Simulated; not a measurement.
# Phonon-limited resistivity of Cu2W in the AlB2 type

Wanted: the electron–phonon coupling λ, α²F(ω) and the phonon-limited resistivity of Cu2W in the AlB2 type, on meshes from cheap to dear.

Calculated with an electronic-structure code; DFT PBE, scalar-relativistic, plane waves, PAW; PAW set soft_1.

The structure was built from a prototype and need not be the compound's stable phase.

## (1) The starting structure

It takes space group P6/mmm (No. 191, hexagonal). Conventional cell: a = 3.509 Å, b = 3.509 Å, c = 3.685 Å, α = 90.00°, β = 90.00°, γ = 120.00°. W has 12 Cu at 2.74 Å nearest. Cu has 3 Cu at 2.03 Å and 6 W at 2.74 Å nearest. Farther neighbours are not listed.

As a file:

```cif
data_structure
_symmetry_space_group_name_H-M 'P6/mmm'
_symmetry_Int_Tables_number 191
_cell_length_a 3.5093
_cell_length_b 3.5093
_cell_length_c 3.6848
_cell_angle_alpha 90.000
_cell_angle_beta 90.000
_cell_angle_gamma 120.000
_cell_volume 39.30
loop_
_atom_site_label
_atom_site_type_symbol
_atom_site_symmetry_multiplicity
_atom_site_Wyckoff_symbol
_atom_site_fract_x
_atom_site_fract_y
_atom_site_fract_z
_atom_site_occupancy
W1 W 1 a 0.00000 0.00000 0.00000 1
Cu1 Cu 2 d 0.33333 0.66667 0.50000 1
```

## (2) Rough relaxation

Large forces or a large pressure at the start call for a first relaxation with loose thresholds.

Input file input.yaml:

```yaml
crystal:
  lattice:
    - [3.50934, 0.0, 0.0]
    - [-1.75467, 3.03917, 0.0]
    - [0.0, 0.0, 3.6848]
  atoms:
    - { symbol: W, position: [0.0, 0.0, 0.0] }
    - { symbol: Cu, position: [0.33333333, 0.66666667, 0.5] }
    - { symbol: Cu, position: [0.66666667, 0.33333333, 0.5] }
kpoints:
  mp_grid: { grid: [6, 6, 6] }
hamiltonian:
  xc: pbe
  pseudopotentials: { kind: paw, paw: { folder: soft_1 } }
scf:
  occupations: { method: gaussian, width: 0.1 }
output:
  forces: true
  stress: true
  eigenvalues: true
relax:
  adjacent_minimum: "off"
  f_tol: 0.05
  max_steps: 80
  cell: { stress_tol: 0.5 }
```

On the command line:

```
$ dft run input.yaml --threads 4 --pin off --max-ram 12288MiB --backend cpu --events-out ev --progress --plain --runs-dir out
```

Numbers of over 12 decimals in the logs are rounded to 6 here.

What it wrote:

```text
The last accepted step is kept in <dir> (removed where the run ends without a failure and the disk answers)
Engine: dft, aarch64-unknown-linux-gnu
Pseudopotentials: kind: paw
Pseudopotential: W, paw, valence charge 14, recommended cutoff 420 eV (normal), soft_1/W.paw
Pseudopotential: Cu, paw, valence charge 19, recommended cutoff 420 eV (normal), soft_1/Cu.paw
Functional definition: PBE
  parameter kappa = 0.804
  parameter beta = 0.066725
  exchange = pbe_x(kappa = kappa, mu = beta*pi^2/3)
  correlation = pbe_c(beta = beta)
Crystal: 3 atoms, lattice volume = 39.300 Å³
Basis set: ecut = 420 eV, 775 PW (Γ), exchange–correlation on 48×48×50 points (8 copies of the dense FFT grid, shifted against one another)
Bands: 32, of which v1, the nominal top of the filled ones, is band 26 counted from 1 (25 counted from 0)
Symmetry: 24 space group operations
Space group: P6/mmm (ITA 191), of the structure as read, at distance tolerance 3.4e-5 Å
k-points: 28 of 216
Non-local potential: W, projectors of the file, l = 0: 3, l = 1: 2, l = 2: 2, l = 3: 1
Non-local potential: Cu, projectors of the file, l = 0: 3, l = 1: 2, l = 2: 3, l = 3: 1
PAW form: soft (Blöchl's): semilocal exchange-correlation on the pseudo side does not see the compensation charge
PAW one-centre angular grid: W, 590 points (default); XC on 64 Gauss nodes
PAW one-centre angular grid: Cu, 590 points (default); XC on 64 Gauss nodes
Initial density: superposition of atomic densities (chi_scale 0.1, normalization cell, long waves kept (reshape's long-wave potential 0.00 eV rms))
Initial wavefunctions: pseudopotential atomic-orbital guess
Functional: x = pbe(κ = 0.804, μ = 0.219515), c = pbe(β = 0.066725)
SCF iter   1: F=—  HF=-23633.670765 eV  |F-HF|=—  |Δ(HF+E_count)|=         —  Δρ=1.47e-1  dr2=5.96e0  ethr=3.10e-3  ⟨swp⟩=4.3  Hψ=2895  notcnv=0
preconditioner: auto → Kerker (q_TF=auto, 2.859 Å⁻¹)  [metal: Δε(μ)=0.082 eV  Ē_g=7.823 eV  σ=0.100 eV  W_gap=0.38  n_scr=20 (ndim 8)  ℏωp=31.3 eV  f_vac=0.000  D(μ)=2.68/eV (n_scr^D=22)]
SCF iter   2: F=—  HF=-23632.576692 eV  |F-HF|=—  |Δ(HF+E_count)|=    1.09e0  Δρ=5.06e-2  dr2=1.32e0  ethr=3.10e-3  ⟨swp⟩=2.0  Hψ=1621  notcnv=0  defer=36
SCF iter   3: F=—  HF=-23632.248624 eV  |F-HF|=—  |Δ(HF+E_count)|=   3.28e-1  Δρ=3.72e-2  dr2=3.99e-1  ethr=2.54e-3  ⟨swp⟩=2.1  Hψ=1178  notcnv=0  defer=37
SCF iter   4: F=—  HF=-23632.141881 eV  |F-HF|=—  |Δ(HF+E_count)|=   1.07e-1  Δρ=5.95e-3  dr2=9.66e-3  ethr=7.68e-4  ⟨swp⟩=2.2  Hψ=1461  notcnv=0  defer=37
SCF iter   5: F=—  HF=-23632.149899 eV  |F-HF|=—  |Δ(HF+E_count)|=   8.02e-3  Δρ=4.77e-3  dr2=9.32e-3  ethr=1.86e-5  ⟨swp⟩=2.0  Hψ=1351  notcnv=0  defer=37
SCF iter   6: F=—  HF=-23632.149187 eV  |F-HF|=—  |Δ(HF+E_count)|=   7.12e-4  Δρ=1.12e-3  dr2=4.97e-4  ethr=1.79e-5  ⟨swp⟩=1.5  Hψ=890  notcnv=0  defer=37
SCF iter   7: F=—  HF=-23632.149135 eV  |F-HF|=—  |Δ(HF+E_count)|=   5.17e-5  Δρ=2.55e-4  dr2=2.67e-5  ethr=9.56e-7  ⟨swp⟩=2.0  Hψ=1190  notcnv=0  defer=37
SCF iter   8: F=—  HF=-23632.149130 eV  |F-HF|=—  |Δ(HF+E_count)|=   5.76e-6  Δρ=5.36e-5  dr2=1.42e-6  ethr=5.13e-8  ⟨swp⟩=2.0  Hψ=1210  notcnv=0  defer=37
SCF iter   9: F=-23632.149129 eV  HF=-23632.149129 eV  |F-HF|=6.80e-8  |Δ(HF+E_count)|=   2.81e-7  Δρ=1.23e-5  dr2=7.87e-8  ethr=1.92e-10  ⟨swp⟩=7.9  Hψ=3940  notcnv=0
SCF 1 converged in 9 iterations: F = -23632.149129 eV  dr2 = 7.87e-8
  greatest PAW one-centre occupation: 0.999 electrons in one spin orbital (limit 2), on the Cu atom at site 2 (counted from 0), in its partial waves of l = 0
relax step   1: F+E_penalty+E_count = -23632.14912926 eV  Δ(F+E_penalty+E_count) = +0.000e0 eV  max|allowed force component| = 2.591e-16 eV/Å  Δτ_max = 0.0000 Å  P = +25.722 GPa  Ω = 39.300 Å³  (9 SCF iters, dr2 threshold 1.00e-7 eV, accepted)
Crystal: 3 atoms, lattice volume = 41.818 Å³
Basis set: ecut = 420 eV, 827 PW (Γ), exchange–correlation on 48×48×50 points (8 copies of the dense FFT grid, shifted against one another)
Initial density: handed on by an earlier stage of this run
Initial wavefunctions: those handed on with the density
iter 1 solved again at ethr=2.69e-5 eV; its pass at ethr=3.10e-3 eV (dr2=1.40e-2 eV) is discarded
SCF iter   1: F=—  HF=-23632.996983 eV  |F-HF|=—  |Δ(HF+E_count)|=         —  Δρ=7.05e-3  dr2=1.41e-2  ethr=2.69e-5  ⟨swp⟩=1.5  Hψ=4555  notcnv=0
preconditioner: auto → Kerker (q_TF=auto, 2.829 Å⁻¹)  [metal: Δε(μ)=0.030 eV  Ē_g=7.337 eV  σ=0.100 eV  W_gap=0.17  n_scr=20 (ndim 8)  ℏωp=30.4 eV  f_vac=0.000  D(μ)=3.49/eV (n_scr^D=40)]
SCF iter   2: F=—  HF=-23632.997280 eV  |F-HF|=—  |Δ(HF+E_count)|=   2.96e-4  Δρ=3.75e-3  dr2=3.98e-3  ethr=2.69e-5  ⟨swp⟩=1.9  Hψ=1070  notcnv=0
SCF iter   3: F=—  HF=-23632.998322 eV  |F-HF|=—  |Δ(HF+E_count)|=   1.04e-3  Δρ=1.16e-3  dr2=5.59e-4  ethr=7.65e-6  ⟨swp⟩=2.0  Hψ=1280  notcnv=0
SCF iter   4: F=—  HF=-23632.998338 eV  |F-HF|=—  |Δ(HF+E_count)|=   1.65e-5  Δρ=1.68e-3  dr2=8.58e-4  ethr=1.08e-6  ⟨swp⟩=2.0  Hψ=1555  notcnv=0
SCF iter   5: F=—  HF=-23632.998219 eV  |F-HF|=—  |Δ(HF+E_count)|=   1.19e-4  Δρ=1.30e-4  dr2=7.14e-6  ethr=1.08e-6  ⟨swp⟩=2.0  Hψ=1173  notcnv=0
SCF iter   6: F=—  HF=-23632.998207 eV  |F-HF|=—  |Δ(HF+E_count)|=   1.16e-5  Δρ=3.69e-5  dr2=6.10e-7  ethr=1.37e-8  ⟨swp⟩=2.2  Hψ=1508  notcnv=0
SCF iter   7: F=-23632.998207 eV  HF=-23632.998207 eV  |F-HF|=3.74e-8  |Δ(HF+E_count)|=   6.53e-8  Δρ=8.66e-6  dr2=5.06e-8  ethr=5.77e-10  ⟨swp⟩=4.5  Hψ=3000  notcnv=0
SCF 2 converged in 7 iterations: F = -23632.998207 eV  dr2 = 5.06e-8
relax step   2: F+E_penalty+E_count = -23632.99820713 eV  Δ(F+E_penalty+E_count) = -8.491e-1 eV  max|allowed force component| = 1.480e-16 eV/Å  Δτ_max = 0.0000 Å  P = +5.144 GPa  Ω = 41.818 Å³  energy of the carried Pulay correction = -2.315e-3 eV  (7 SCF iters, dr2 threshold 3.00e-7 eV, accepted)
Crystal: 3 atoms, lattice volume = 41.766 Å³
iter 1 solved again at ethr=1.01e-4 eV; its pass at ethr=3.10e-3 eV (dr2=5.24e-2 eV) is discarded
SCF iter   1: F=—  HF=-23633.518555 eV  |F-HF|=—  |Δ(HF+E_count)|=         —  Δρ=1.30e-2  dr2=5.12e-2  ethr=1.01e-4  ⟨swp⟩=1.1  Hψ=4056  notcnv=0
preconditioner: auto → Kerker (q_TF=auto, 2.830 Å⁻¹)  [metal: Δε(μ)=0.035 eV  Ē_g=7.293 eV  σ=0.100 eV  W_gap=0.20  n_scr=20 (ndim 8)  ℏωp=30.4 eV  f_vac=0.000  D(μ)=2.02/eV (n_scr^D=20)]
SCF iter   2: F=—  HF=-23633.514185 eV  |F-HF|=—  |Δ(HF+E_count)|=   4.37e-3  Δρ=4.99e-3  dr2=8.42e-3  ethr=9.85e-5  ⟨swp⟩=2.0  Hψ=1142  notcnv=0
SCF iter   3: F=—  HF=-23633.513231 eV  |F-HF|=—  |Δ(HF+E_count)|=   9.53e-4  Δρ=2.97e-3  dr2=3.69e-3  ethr=1.62e-5  ⟨swp⟩=1.3  Hψ=1021  notcnv=0
[...]
relax step   4: F+E_penalty+E_count = -23633.97465857 eV  Δ(F+E_penalty+E_count) = -4.618e-1 eV  max|allowed force component| = 1.619e-16 eV/Å  Δτ_max = 0.0000 Å  P = -0.310 GPa  Ω = 41.235 Å³  energy of the carried Pulay correction = -2.344e-3 eV  (7 SCF iters, dr2 threshold 3.00e-7 eV, accepted)
relax step   5: F+E_penalty+E_count = -23634.39793107 eV  Δ(F+E_penalty+E_count) = -4.233e-1 eV  max|allowed force component| = 5.551e-17 eV/Å  Δτ_max = 0.0000 Å  P = +0.571 GPa  Ω = 40.328 Å³  energy of the carried Pulay correction = -1.833e-3 eV  (7 SCF iters, dr2 threshold 3.00e-7 eV, accepted)
relax step   6: F+E_penalty+E_count = -23634.78874740 eV  Δ(F+E_penalty+E_count) = -3.908e-1 eV  max|allowed force component| = 1.272e-16 eV/Å  Δτ_max = 0.0000 Å  P = +2.596 GPa  Ω = 39.292 Å³  energy of the carried Pulay correction = -1.193e-3 eV  (7 SCF iters, dr2 threshold 3.00e-7 eV, accepted)
relax step   7: F+E_penalty+E_count = -23635.05068856 eV  Δ(F+E_penalty+E_count) = -2.619e-1 eV  max|allowed force component| = 3.007e-17 eV/Å  Δτ_max = 0.0000 Å  P = +4.475 GPa  Ω = 38.408 Å³  energy of the carried Pulay correction = -6.697e-4 eV  (6 SCF iters, dr2 threshold 3.00e-7 eV, accepted)
relax step   8: F+E_penalty+E_count = -23635.06485939 eV  Δ(F+E_penalty+E_count) = -1.417e-2 eV  max|allowed force component| = 1.041e-17 eV/Å  Δτ_max = 0.0000 Å  P = -9.475 GPa  Ω = 40.199 Å³  energy of the carried Pulay correction = -2.429e-3 eV  (6 SCF iters, dr2 threshold 3.00e-7 eV, accepted)
relax step   9: F+E_penalty+E_count = -23635.11760441 eV  Δ(F+E_penalty+E_count) = -5.275e-2 eV  max|allowed force component| = 1.677e-17 eV/Å  Δτ_max = 0.0000 Å  P = +2.581 GPa  Ω = 38.354 Å³  energy of the carried Pulay correction = -8.067e-4 eV  (6 SCF iters, dr2 threshold 3.00e-7 eV, accepted)
relax step  10: F+E_penalty+E_count = -23635.12187166 eV  Δ(F+E_penalty+E_count) = -4.267e-3 eV  max|allowed force component| = 9.252e-18 eV/Å  Δτ_max = 0.0000 Å  P = -0.258 GPa  Ω = 38.808 Å³  energy of the carried Pulay correction = -1.173e-3 eV  (6 SCF iters, dr2 threshold 3.00e-7 eV, accepted)
relax step  11: F+E_penalty+E_count = -23635.12216620 eV  Δ(F+E_penalty+E_count) = -2.945e-4 eV  max|allowed force component| = 5.782e-18 eV/Å  Δτ_max = 0.0000 Å  P = +0.001 GPa  Ω = 38.757 Å³  energy of the carried Pulay correction = -1.138e-3 eV  (6 SCF iters, dr2 threshold 3.00e-7 eV, accepted)
relax step  12: F+E_penalty+E_count = -23635.24239178 eV  Δ(F+E_penalty+E_count) = -1.202e-1 eV  max|allowed force component| = 9.637e-18 eV/Å  Δτ_max = 0.0000 Å  P = +4.411 GPa  Ω = 38.757 Å³  stress off target by 6.57e0 GPa  SCF on the basis re-selected at this cell (its energy is not comparable with the rows above)  (6 SCF iters)
relax step  13: F+E_penalty+E_count = -23635.26429610 eV  Δ(F+E_penalty+E_count) = -2.190e-2 eV  max|allowed force component| = 6.939e-18 eV/Å  Δτ_max = 0.0000 Å  P = +1.333 GPa  Ω = 39.353 Å³  energy of the carried Pulay correction = -3.637e-4 eV  (6 SCF iters, dr2 threshold 3.00e-7 eV, accepted)
relax step  14: F+E_penalty+E_count = -23635.26778636 eV  Δ(F+E_penalty+E_count) = -3.490e-3 eV  max|allowed force component| = 1.349e-17 eV/Å  Δτ_max = 0.0000 Å  P = +0.088 GPa  Ω = 39.618 Å³  energy of the carried Pulay correction = -5.238e-4 eV  (6 SCF iters, dr2 threshold 3.00e-7 eV, accepted)
iter 1 solved again at ethr=5.77e-8 eV; its pass at ethr=3.10e-3 eV (dr2=3.00e-5 eV) is discarded
SCF iter   1: F=—  HF=-23635.265938 eV  |F-HF|=—  |Δ(HF+E_count)|=         —  Δρ=1.66e-3  dr2=2.31e-5  ethr=5.77e-8  ⟨swp⟩=3.0  Hψ=5293  notcnv=0
preconditioner: auto → none  [metal: Δε(μ)=0.028 eV  Ē_g=7.908 eV  σ=0.100 eV  W_gap=0.16  n_scr=8 (ndim 8)  ℏωp=31.2 eV  f_vac=0.000  D(μ)=2.00/eV (n_scr^D=26)]
SCF iter   2: F=—  HF=-23635.267779 eV  |F-HF|=—  |Δ(HF+E_count)|=   1.84e-3  Δρ=8.29e-4  dr2=5.73e-6  ethr=4.43e-8  ⟨swp⟩=1.0  Hψ=896  notcnv=0
SCF iter   3: F=—  HF=-23635.268342 eV  |F-HF|=—  |Δ(HF+E_count)|=   5.63e-4  Δρ=1.97e-5  dr2=6.80e-8  ethr=1.10e-8  ⟨swp⟩=1.0  Hψ=896  notcnv=0
SCF iter   4: F=—  HF=-23635.268345 eV  |F-HF|=—  |Δ(HF+E_count)|=   3.57e-6  Δρ=4.35e-6  dr2=2.44e-9  ethr=1.31e-10  ⟨swp⟩=2.1  Hψ=1302  notcnv=0
iter 5 did not close the SCF: its close was put off for the readings that it lacked (scf_convergence_deferred on its scf_iter line)
SCF iter   5: F=-23635.268345 eV  HF=-23635.268345 eV  |F-HF|=5.82e-11  |Δ(HF+E_count)|=   8.14e-9  Δρ=1.18e-6  dr2=3.22e-10  ethr=4.69e-12  ⟨swp⟩=2.1  Hψ=1342  notcnv=0
SCF iter   6: F=-23635.268345 eV  HF=-23635.268345 eV  |F-HF|=0.00e0  |Δ(HF+E_count)|=  9.09e-11  Δρ=1.52e-7  dr2=4.06e-12  ethr=1.00e-12  ⟨swp⟩=2.0  Hψ=2682  notcnv=0
SCF 15 converged in 6 iterations: F = -23635.268345 eV  dr2 = 4.06e-12
relax step  15: F+E_penalty+E_count = -23635.26834511 eV  Δ(F+E_penalty+E_count) = -5.587e-4 eV  max|allowed force component| = 9.252e-18 eV/Å  Δτ_max = 0.0000 Å  P = +0.083 GPa  Ω = 39.618 Å³  stress off target by 2.43e-1 GPa  SCF on the basis re-selected at this cell (its energy is not comparable with the rows above)  (6 SCF iters)
basis re-selected at this cell: Δ(F+E_penalty+E_count) = -5.587e-4 eV, ΔP = -0.004 GPa vs the last step (what re-selecting the basis moved, of the pressure what is left beyond the Pulay correction that the steps carried, after the strain that the cell walked since its last selection, with what the two solves' SCF thresholds leave and, on support functions, any second-order correction that the steps lacked; it is no m [...]
SCF converged after 6 iterations
Free energy (F): -23635.268345 eV
Harris-Foulkes:  -23635.268345 eV  (|F-HF|=0.00e0)
Internal energy: -23635.258356 eV  (E = F + TS)
E sigma→0 (E₀):  -23635.263350 eV
Entropy (-TS):   -0.009989 eV (-3.330 meV/atom)
Fermi energy:    19.109372 eV
--- Per-component energies (eV) ---
  E_band       = -793.482117
  E_kinetic    = 945.433739
  E_local      = -10043.416790  (includes V_loc(G=0)·N_el)
  E_nonlocal   = 1742.452090
  E_hartree    = 4300.233357
  E_xc         = -406.535750
  E_vxc        = -410.713044  (∫ρ·V_xc dr)
  E_paw        = -12198.264618  (= ΣΔE_a)
  E_vpaw       = -1627.706841  (= ΣTr[D̂ρ^β])
  E_aug_tail   = 0.002020  (compensation charges beyond the density's cutoff)
  E_ewald      = -7975.162403
  E_smearing   = -0.009989  (= −TS)
  E_closure    = 0.000000  (closes the sum)
  Σ components = -23635.268345   (vs F -23635.268345, Δ=0.00e0)
--- Forces (eV/Å), atoms counted from 1 ---
  atom   1  W     -0.00000000     0.00000000     0.00000000
  atom   2  Cu     0.00000000    -0.00000000     0.00000000
  atom   3  Cu    -0.00000000     0.00000000    -0.00000000
  max |Σ_I F_I| component: 2.89e-19 eV/Å
--- Stress (GPa, compression-positive) ---
        0.243277       0.000000       0.000000
        0.000000       0.243277      -0.000000
        0.000000      -0.000000      -0.236710
  P = ⅓ Tr σ = 0.0833 GPa (0.833 kbar)
--- Band table (eV; the first three rows and the last of 28) ---
  k-point 0: bands = [... 22 lower, 16.2735, 16.2735, 16.4137, 16.4137, 22.2916, 22.2916, 23.1224, 23.9301, ... 2 higher]
  k-point 1: bands = [... 22 lower, 16.0945, 17.0294, 17.4787, 17.4787, 20.2165, 20.2165, 23.4118, 26.1694, ... 2 higher]
  k-point 2: bands = [... 22 lower, 16.3714, 18.6202, 18.6202, 19.1765, 19.1765, 19.6062, 24.3577, 24.8392, ... 2 higher]
  k-point 27: bands = [... 22 lower, 17.2961, 17.2961, 17.8734, 17.8734, 20.4133, 21.2193, 22.8153, 22.8153, ... 2 higher]
--- Relaxed structure (13 steps of the walk, 13 accepted, 2 SCFs on fresh bases) ---
  F+E_penalty+E_count = -23635.26834511 eV   max|allowed force component| = 9.252e-18 eV/Å   (the final SCF, on the basis selected at the relaxed cell)
  cell:  # Å, volume = 39.6178 Å³
    - [4.236980, 0, 6.564315216708335e-18]
    - [-2.118490, 3.669332, -3.2821576083541704e-18]
    - [6.892526491085581e-18, 0, 2.548280]
  atoms:
    - { symbol: W, position: [0, 0, 0] }
    - { symbol: Cu, position: [0.333333, 0.666667, 0.500000] }
    - { symbol: Cu, position: [0.666667, 0.333333, 0.500000] }
```

The job ended after 12 s (4 threads of Arm Neoverse V1, shared host; peak memory 0.36 GiB).

Step by step:

```
step  energy less that of the first step (eV)  largest force component (eV/Å)  pressure (GPa)  volume (Å³)
   1                                   0.0000                          0.0000           25.72        39.30
   2                                  -0.8491                          0.0000            5.14        41.82
   3                                  -1.3637                          0.0000            0.96        41.77
   4                                  -1.8255                          0.0000           -0.31        41.23
   5                                  -2.2488                          0.0000            0.57        40.33
   6                                  -2.6396                          0.0000            2.60        39.29
   7                                  -2.9016                          0.0000            4.47        38.41
   8                                  -2.9157                          0.0000           -9.47        40.20
   9                                  -2.9685                          0.0000            2.58        38.35
  10                                  -2.9727                          0.0000           -0.26        38.81
  11                                  -2.9730                          0.0000            0.00        38.76
 12*                                  -3.0933                          0.0000            4.41        38.76
  13                                  -3.1152                          0.0000            1.33        39.35
  14                                  -3.1187                          0.0000            0.09        39.62
 15*                                  -3.1192                          0.0000            0.08        39.62
```

Relaxation steps marked * repeat the geometry before them on a plane-wave basis chosen anew for their cell, so energy and pressure can jump there.

Forces are held to the 24 operations that the run works with; a distortion that breaks them can't arise in this run.

```
     cell as run  before  after   change
           a (Å)   3.509  4.237  +20.7 %
           b (Å)   3.509  4.237  +20.7 %
           c (Å)   3.685  2.548  -30.8 %
volume (Å³/atom)   13.10  13.21   +0.8 %
```

The relaxed structure:

```xyz
3
Lattice="4.2370 0.0000 0.0000 -2.1185 3.6693 0.0000 0.0000 0.0000 2.5483" Properties=species:S:1:pos:R:3 pbc="T T T"
W     0.0000    0.0000    0.0000
Cu    0.0000    2.4462    1.2741
Cu    2.1185    1.2231    1.2741
```

Numbers from this step:

```
pressure          : 0.08328 GPa
volume per atom   : 13.21 Å³/atom
metallic on mesh  : yes
gap on the k-mesh : 0 eV
```

The largest force is now zero by symmetry and the largest stress component 0.24 GPa.

[end of part 1 of 5]

[Logs are printed without paths, hosts, clocks, repeated set-up lines and the standing remarks that a program may print on its own settings, such as how far it seeks lower states.]

[Hosts, paths, dates, database ids (printed as entryN), source tags and the programs' standing remarks are cut or masked in the printed files.]
